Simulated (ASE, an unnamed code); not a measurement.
## Twisted silicene bilayer, 7.34° (244 atoms): a reference run and its variants

The cell holds 244 atoms: 244 Si. Its edges and angles: a = 30.148 Å, b = 30.148 Å, c = 16.170 Å, α = 90.0°, β = 90.0°, γ = 120.0°. It derives from Si (silicene). Silicene (a = 3.86 Å) under silicene (a = 3.86 Å), bilayer, commensurate cell of 61 unit cells a layer, twist 7.34 deg; facing planes 3.29 Å apart; 12 Å of vacuum; layers as built, displaced by a Gaussian of 0.01 Å. Regions: layer 1, 122 atoms (122 Si); layer 2, 122 atoms (122 Si). Vacuum lies along c.

Geometry: as in the input.

Reference run: Kohn-Sham DFT, PBE+D4, PAW (set soft_2), plane waves (unnamed code), cutoff 420 eV, Γ point, fermi-dirac smearing of 0.025 eV.

* r.m.s. force component: 0.2467 eV/Å
* SCF cycles: 13
* time: 2 min on 16 threads of Arm Neoverse V2, shared host

**Question.** The same geometry is run again with each of these changes. How far do the results move, and how long does each run take?
- band solver Davidson
- double precision throughout
- exchange-correlation on the plain grid
- looser SCF threshold
- tighter SCF threshold
- more empty bands
- Anderson mixing
- support functions low
- support functions medium
- support functions high
- support functions, mixed precision
- support functions, no search for missed states
- memory capped at 14.3 GiB

Differences are against the plane-wave reference (Kohn-Sham DFT, PBE+D4, PAW (set soft_2), plane waves), whose r.m.s. force component is 0.247 eV/Å. Energies are set beside the reference only for runs with its functional, potentials and electron count. Times are for 16 threads of Arm Neoverse V2, shared host.

| run | Δ force, r.m.s. (meV/Å) | share of r.m.s. force (%) | Δ energy (meV/atom) | cycles | time | host memory (GiB) |
| --- | --- | --- | --- | --- | --- | --- |
| reference | - | - | - | 13 | 2 min | 19 |
| band solver Davidson | 0.003 | 0.0014 | 0 | 13 | 5.6 min | 22 |
| double precision throughout | 0 | 0 | 0 | 13 | 5.4 min | 15 |
| exchange-correlation on the plain grid | 0.214 | 0.0866 | -0.0151 | 13 | 1.8 min | 18 |
| looser SCF threshold | 0.123 | 0.05 | 1.0e-4 | 8 | 82 s | 19 |
| tighter SCF threshold | 0.005 | 0.0022 | 0 | 19 | 2.6 min | 19 |
| more empty bands | 0 | 0 | 0 | 13 | 1.8 min | 19 |
| Anderson mixing | 0.005 | 0.0019 | 0 | 17 | 2.2 min | 19 |
| support functions low | 0.122 | 0.0496 | -0.349 | 17 | 2.4 min | 10 |
| support functions medium | 0.096 | 0.0389 | -0.349 | 19 | 2.7 min | 11 |
| support functions high | 0.074 | 0.0301 | -0.280 | 25 | 8.5 min | 19 |
| support functions, mixed precision | 0.096 | 0.0389 | -0.349 | 19 | 2.7 min | 9.5 |
| support functions, no search for missed states | 0.096 | 0.0389 | -0.349 | 19 | 2.7 min | 11 |
| memory capped at 14.3 GiB | 0.002 | 7.0e-4 | 0 | 13 | 3.5 min | 13 |

Double precision throughout and more empty bands had no effect here: forces stay within 0.002 meV/Å and the energy within 0.002 meV/atom. Among numerical settings that move the forces the force difference runs from 0.003 meV/Å (band solver Davidson) to 0.21 meV/Å (exchange-correlation on the plain grid). At 244 atoms the fastest of the runs at a preset level, support functions low, takes 1.2 times the time of plane waves, in 17 SCF cycles against 13. Differences between support functions and plane waves include what basis error the plane-wave run still has. 

[Hosts, paths, dates, database ids (printed as entryN), source tags and the programs' standing remarks are cut or masked in the printed files.]
